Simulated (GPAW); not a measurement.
# Settings that the conductance of a Ag chain with one bond drawn out by 0.6 Å needs, part 3 of 3

How do the numerical settings move the conductance of a Ag chain with one bond drawn out by 0.6 Å?

GPAW 26.7.0; GPAW LCAO, PAW setups; Landauer transmission from Green's functions with principal layers (ASE), zero bias.

So far, transmission at the Fermi level (one spin): step 2 (the reference run) 0.927; step 13 (smearing 0.03 eV) 0.944; step 14 (smearing 0.2 eV) 0.917; step 15 (smearing 0.4 eV) 0.908; step 17 (another cell) 0.929.

### 18. Varying the width of the vacuum box, box 6 × 6 Å

The cell differs from the one that the last finished run ended in (a 5.000 → 6.000 Å, b 5.000 → 6.000 Å).

Contents of run.py:

```python
import json
import numpy as np
from ase import Atoms
from ase.transport.calculators import TransportCalculator
from gpaw import GPAW, FermiDirac
from gpaw.lcao.tools import get_lcao_hamiltonian
from scipy.linalg import eigh

# The junction with lead layers at both ends, along the third cell vector
device = Atoms(
    ['Ag', 'Ag', 'Ag', 'Ag', 'Ag', 'Ag', 'Ag', 'Ag', 'Ag', 'Ag', 'Ag', 'Ag'],
    positions=[
        [3.00000, 3.00000, 1.33000],
        [3.00000, 3.00000, 3.99000],
        [3.00000, 3.00000, 6.65000],
        [3.00000, 3.00000, 9.31000],
        [3.00000, 3.00000, 11.97000],
        [3.00000, 3.00000, 14.63000],
        [3.00000, 3.00000, 17.89000],
        [3.00000, 3.00000, 20.55000],
        [3.00000, 3.00000, 23.21000],
        [3.00000, 3.00000, 25.87000],
        [3.00000, 3.00000, 28.53000],
        [3.00000, 3.00000, 31.19000]],
    cell=[[6.0, 0.0, 0.0], [0.0, 6.0, 0.0], [0.0, 0.0, 32.52]],
    pbc=True)

# One principal layer of the lead: the first 4 atoms of the device
lead = Atoms(
    ['Ag', 'Ag', 'Ag', 'Ag'],
    positions=[
        [3.00000, 3.00000, 1.33000],
        [3.00000, 3.00000, 3.99000],
        [3.00000, 3.00000, 6.65000],
        [3.00000, 3.00000, 9.31000]],
    cell=[[6.0, 0.0, 0.0], [0.0, 6.0, 0.0], [0.0, 0.0, 10.64]],
    pbc=True)

settings = dict(mode='lcao', basis='dzp', xc='PBE', h=0.2,
                occupations=FermiDirac(0.1), maxiter=250,
                mixer=dict(beta=0.1, nmaxold=8, weight=100.0),
                convergence=dict(density=0.0001))
energies = np.arange(-2, 2 + 1e-9, 0.05)
eta = 0.0001
n1, n2 = 1, 1
# k and -k transmit alike, so half of the mesh across the current serves
mesh = [(i, j) for i in range(n1) for j in range(n2) if (i, j) <= (-i % n1, -j % n2)]
weights = np.array([1 if (i, j) == (-i % n1, -j % n2) else 2 for i, j in mesh]) / (n1 * n2)

# [... helper functions left out ...]
fermi_lead = ground_state(lead, (1, 1, 11), 'lead.txt')
fermi_device = ground_state(device, (1, 1, 3), 'device.txt')
# [... loop over the mesh left out, but for ...]
        # Shift the lead onto the potential of the device's first layer
        shift = ((H[:, 0, 0] - H0[:, 0, 0]) / S0[0, 0]).real.mean()
# [...]
kT = 8.617333e-5 * 300
bias = [0.1, 0.2, 0.5, 1.0, 1.5, 2.0]
# [... integrals and printing left out ...]
```

Run with:

```console
OMP_NUM_THREADS=1 OPENBLAS_NUM_THREADS=2 python run.py
```

The job ended after 76 s (2 threads of Intel Xeon 6975P-C (Granite Rapids), shared host; peak memory 0.9 GiB).

This step gave:

| Property | Result |
| --- | --- |
| conductance | 0.9280 G₀ |
| largest coupling past the next principal layer | 3.53e-5 eV |
| largest misfit of the first principal layer | 0.02456 eV |
| shift that aligns the lead | 0.001564 eV |
| transmission at the Fermi level (one spin) | 0.9283 |

One spin. The transmission, zone mean by energy, zero at the Fermi level:

```csv
energy (eV),"transmission, zone mean"
-2.000,0.921
-1.800,0.837
-1.600,0.228
-1.400,6.4e-8
-1.200,6.5e-8
-1.000,0.404
-0.800,0.777
-0.600,0.857
-0.400,0.896
-0.200,0.921
0.000,0.928
0.200,0.925
0.400,0.920
0.600,0.918
0.800,0.922
1.000,0.929
1.200,0.937
1.400,0.944
1.600,0.950
1.800,0.956
2.000,0.962
```

Crossings of the lead's bands, unfolded to its shortest repeat. Table of open channels, zone mean by energy, zero at the Fermi level:

energy (eV), open channels, zone mean and a bar:
```
    -2.00       3.00 ##############################
    -1.90       3.00 ##############################
    -1.80       3.00 ##############################
    -1.70       3.00 ##############################
    -1.55       1.00 ##########
    -1.45       0.00 
    -1.35       0.00 
    -1.25       0.00 
    -1.15       0.00 
    -1.05       1.00 ##########
    -0.90       1.00 ##########
    -0.80       1.00 ##########
    -0.70       1.00 ##########
    -0.60       1.00 ##########
    -0.50       1.00 ##########
    -0.40       1.00 ##########
    -0.25       1.00 ##########
    -0.15       1.00 ##########
    -0.05       1.00 ##########
     0.00       1.00 ##########
     0.05       1.00 ##########
     0.15       1.00 ##########
     0.25       1.00 ##########
     0.40       1.00 ##########
     0.50       1.00 ##########
     0.60       1.00 ##########
     0.70       1.00 ##########
     0.80       1.00 ##########
     0.90       1.00 ##########
     1.05       1.00 ##########
     1.15       1.00 ##########
     1.25       1.00 ##########
     1.35       1.00 ##########
     1.45       1.00 ##########
     1.55       1.00 ##########
     1.70       1.00 ##########
     1.80       1.00 ##########
     1.90       1.00 ##########
     2.00       1.00 ##########
```

Not self-consistent under bias; the bias window is split evenly. Table of current through one cell, from the zero-bias transmission by bias:

```csv
bias (V),"current through one cell, from the zero-bias transmission (μA)"
0.100,7.19
0.200,14.4
0.500,35.8
1.000,71.1
1.500,105
2.000,136
```

The conductance equals that of the base run to 0.2 %.

### 19. Varying the width of the vacuum box, box 7.5 × 7.5 Å

The cell differs from the one that the last finished run ended in (a 6.000 → 7.500 Å, b 6.000 → 7.500 Å).

Changes to run.py since step 18:

```diff
@@ -12,15 +12,15 @@
     positions=[
-        [3.00000, 3.00000, 1.33000],
-        [3.00000, 3.00000, 3.99000],
-        [3.00000, 3.00000, 6.65000],
-        [3.00000, 3.00000, 9.31000],
-        [3.00000, 3.00000, 11.97000],
-        [3.00000, 3.00000, 14.63000],
-        [3.00000, 3.00000, 17.89000],
-        [3.00000, 3.00000, 20.55000],
-        [3.00000, 3.00000, 23.21000],
-        [3.00000, 3.00000, 25.87000],
-        [3.00000, 3.00000, 28.53000],
-        [3.00000, 3.00000, 31.19000]],
-    cell=[[6.0, 0.0, 0.0], [0.0, 6.0, 0.0], [0.0, 0.0, 32.52]],
+        [3.75000, 3.75000, 1.33000],
+        [3.75000, 3.75000, 3.99000],
+        [3.75000, 3.75000, 6.65000],
+        [3.75000, 3.75000, 9.31000],
+        [3.75000, 3.75000, 11.97000],
+        [3.75000, 3.75000, 14.63000],
+        [3.75000, 3.75000, 17.89000],
+        [3.75000, 3.75000, 20.55000],
+        [3.75000, 3.75000, 23.21000],
+        [3.75000, 3.75000, 25.87000],
+        [3.75000, 3.75000, 28.53000],
+        [3.75000, 3.75000, 31.19000]],
+    cell=[[7.5, 0.0, 0.0], [0.0, 7.5, 0.0], [0.0, 0.0, 32.52]],
     pbc=True)
@@ -31,7 +31,7 @@
     positions=[
-        [3.00000, 3.00000, 1.33000],
-        [3.00000, 3.00000, 3.99000],
-        [3.00000, 3.00000, 6.65000],
-        [3.00000, 3.00000, 9.31000]],
-    cell=[[6.0, 0.0, 0.0], [0.0, 6.0, 0.0], [0.0, 0.0, 10.64]],
+        [3.75000, 3.75000, 1.33000],
+        [3.75000, 3.75000, 3.99000],
+        [3.75000, 3.75000, 6.65000],
+        [3.75000, 3.75000, 9.31000]],
+    cell=[[7.5, 0.0, 0.0], [0.0, 7.5, 0.0], [0.0, 0.0, 10.64]],
     pbc=True)
```

The job ended after 62 s (2 threads; peak memory 1 GiB).

The conductance equals that of the base run to 0.2 %.

### 20. Width of the vacuum box, box 11 × 11 Å

The cell differs from the one that the last finished run ended in (a 7.500 → 11.000 Å, b 7.500 → 11.000 Å).

Changes to run.py since step 19:

```diff
@@ -12,15 +12,15 @@
     positions=[
-        [3.75000, 3.75000, 1.33000],
-        [3.75000, 3.75000, 3.99000],
-        [3.75000, 3.75000, 6.65000],
-        [3.75000, 3.75000, 9.31000],
-        [3.75000, 3.75000, 11.97000],
-        [3.75000, 3.75000, 14.63000],
-        [3.75000, 3.75000, 17.89000],
-        [3.75000, 3.75000, 20.55000],
-        [3.75000, 3.75000, 23.21000],
-        [3.75000, 3.75000, 25.87000],
-        [3.75000, 3.75000, 28.53000],
-        [3.75000, 3.75000, 31.19000]],
-    cell=[[7.5, 0.0, 0.0], [0.0, 7.5, 0.0], [0.0, 0.0, 32.52]],
+        [5.50000, 5.50000, 1.33000],
+        [5.50000, 5.50000, 3.99000],
+        [5.50000, 5.50000, 6.65000],
+        [5.50000, 5.50000, 9.31000],
+        [5.50000, 5.50000, 11.97000],
+        [5.50000, 5.50000, 14.63000],
+        [5.50000, 5.50000, 17.89000],
+        [5.50000, 5.50000, 20.55000],
+        [5.50000, 5.50000, 23.21000],
+        [5.50000, 5.50000, 25.87000],
+        [5.50000, 5.50000, 28.53000],
+        [5.50000, 5.50000, 31.19000]],
+    cell=[[11.0, 0.0, 0.0], [0.0, 11.0, 0.0], [0.0, 0.0, 32.52]],
     pbc=True)
@@ -31,7 +31,7 @@
     positions=[
-        [3.75000, 3.75000, 1.33000],
-        [3.75000, 3.75000, 3.99000],
-        [3.75000, 3.75000, 6.65000],
-        [3.75000, 3.75000, 9.31000]],
-    cell=[[7.5, 0.0, 0.0], [0.0, 7.5, 0.0], [0.0, 0.0, 10.64]],
+        [5.50000, 5.50000, 1.33000],
+        [5.50000, 5.50000, 3.99000],
+        [5.50000, 5.50000, 6.65000],
+        [5.50000, 5.50000, 9.31000]],
+    cell=[[11.0, 0.0, 0.0], [0.0, 11.0, 0.0], [0.0, 0.0, 10.64]],
     pbc=True)
```

Elapsed: 70 s, on 2 threads; peak memory 1.7 GiB.

One spin. Transmission, zone mean against energy, zero at the Fermi level:

```csv
energy (eV),"transmission, zone mean"
-2.00,0.913
-1.90,0.817
-1.80,0.486
-1.70,0.226
-1.55,4.4e-8
-1.45,4.5e-8
-1.35,4.6e-8
-1.25,4.8e-8
-1.15,4.3e-8
-1.05,0.0148
-0.90,0.612
-0.80,0.732
-0.70,0.799
-0.60,0.840
-0.50,0.868
-0.40,0.889
-0.25,0.912
-0.15,0.921
-0.05,0.926
0.00,0.926
0.05,0.927
0.15,0.925
0.25,0.922
0.40,0.918
0.50,0.917
0.60,0.917
0.70,0.918
0.80,0.921
0.90,0.924
1.05,0.930
1.15,0.934
1.25,0.938
1.35,0.942
1.45,0.945
1.55,0.948
1.70,0.952
1.80,0.955
1.90,0.958
2.00,0.962
```

The conductance equals that of the base run to 0.2 %.

### 21. Varying the width of the vacuum box, box 13 × 13 Å

The cell differs from the one that the last finished run ended in (a 11.000 → 13.000 Å, b 11.000 → 13.000 Å).

Changes to run.py since step 20:

```diff
@@ -12,15 +12,15 @@
     positions=[
-        [5.50000, 5.50000, 1.33000],
-        [5.50000, 5.50000, 3.99000],
-        [5.50000, 5.50000, 6.65000],
-        [5.50000, 5.50000, 9.31000],
-        [5.50000, 5.50000, 11.97000],
-        [5.50000, 5.50000, 14.63000],
-        [5.50000, 5.50000, 17.89000],
-        [5.50000, 5.50000, 20.55000],
-        [5.50000, 5.50000, 23.21000],
-        [5.50000, 5.50000, 25.87000],
-        [5.50000, 5.50000, 28.53000],
-        [5.50000, 5.50000, 31.19000]],
-    cell=[[11.0, 0.0, 0.0], [0.0, 11.0, 0.0], [0.0, 0.0, 32.52]],
+        [6.50000, 6.50000, 1.33000],
+        [6.50000, 6.50000, 3.99000],
+        [6.50000, 6.50000, 6.65000],
+        [6.50000, 6.50000, 9.31000],
+        [6.50000, 6.50000, 11.97000],
+        [6.50000, 6.50000, 14.63000],
+        [6.50000, 6.50000, 17.89000],
+        [6.50000, 6.50000, 20.55000],
+        [6.50000, 6.50000, 23.21000],
+        [6.50000, 6.50000, 25.87000],
+        [6.50000, 6.50000, 28.53000],
+        [6.50000, 6.50000, 31.19000]],
+    cell=[[13.0, 0.0, 0.0], [0.0, 13.0, 0.0], [0.0, 0.0, 32.52]],
     pbc=True)
@@ -31,7 +31,7 @@
     positions=[
-        [5.50000, 5.50000, 1.33000],
-        [5.50000, 5.50000, 3.99000],
-        [5.50000, 5.50000, 6.65000],
-        [5.50000, 5.50000, 9.31000]],
-    cell=[[11.0, 0.0, 0.0], [0.0, 11.0, 0.0], [0.0, 0.0, 10.64]],
+        [6.50000, 6.50000, 1.33000],
+        [6.50000, 6.50000, 3.99000],
+        [6.50000, 6.50000, 6.65000],
+        [6.50000, 6.50000, 9.31000]],
+    cell=[[13.0, 0.0, 0.0], [0.0, 13.0, 0.0], [0.0, 0.0, 10.64]],
     pbc=True)
```

It took 84 s on 2 threads; peak memory 2 GiB.

The conductance equals that of the base run to 0.2 %.

### 22. Convergence in the width of the vacuum box

This step: convergence of the conductance (GPAW 26.7.0).

Conductance against width of the vacuum box:

```csv
width of the vacuum box (Å),conductance (G₀)
5.00,0.928
6.00,0.928
7.50,0.927
9.00,0.927
11.00,0.926
13.00,0.926
```

### 23. Outcome

* conductance at the base settings: 0.927 G₀
* range over the lead periods between scatterer and principal layer (0 to 6): 0.926 to 0.927 G₀
* range over the periods in a principal layer (2 to 5): 0.833 to 1.50 G₀
* range over the smearing (0.01 to 0.4 eV): 0.908 to 0.961 G₀
* range over the width of the vacuum box (5 to 13 Å): 0.926 to 0.928 G₀

What this shows: At the base settings the conductance, averaged at 300 K, is 0.927 G₀. In the lead periods between scatterer and principal layer, no value tried moves the conductance by 3 %. In the periods in a principal layer, 4 already gives the conductance within 3 % of the finest value tried; currents at finite bias may need more. The smearing of the SCF moves the conductance between 0.908 and 0.961 G₀; a narrow width also needs more k-points. In the width of the vacuum box, no value tried moves the conductance by 3 %. Over the ranges tried, the periods in a principal layer moves it most, counted as a ratio. The geometry was built from estimated bond lengths and not relaxed, so the numbers describe this model structure. An evenly spaced straight chain is an idealisation: free chains tend to dimerise, zigzag or, where a band edge lies near the Fermi level, turn magnetic. The currents use the zero-bias T(E) throughout, which holds only while the bias is small against the distance to the nearest feature.

[Logs are printed without paths, hosts, clocks, repeated set-up lines and the standing remarks that a program may print on its own settings, such as how far it seeks lower states.]

[Hosts, paths, dates, database ids (printed as entryN), source tags and the programs' standing remarks are cut or masked in the printed files.]
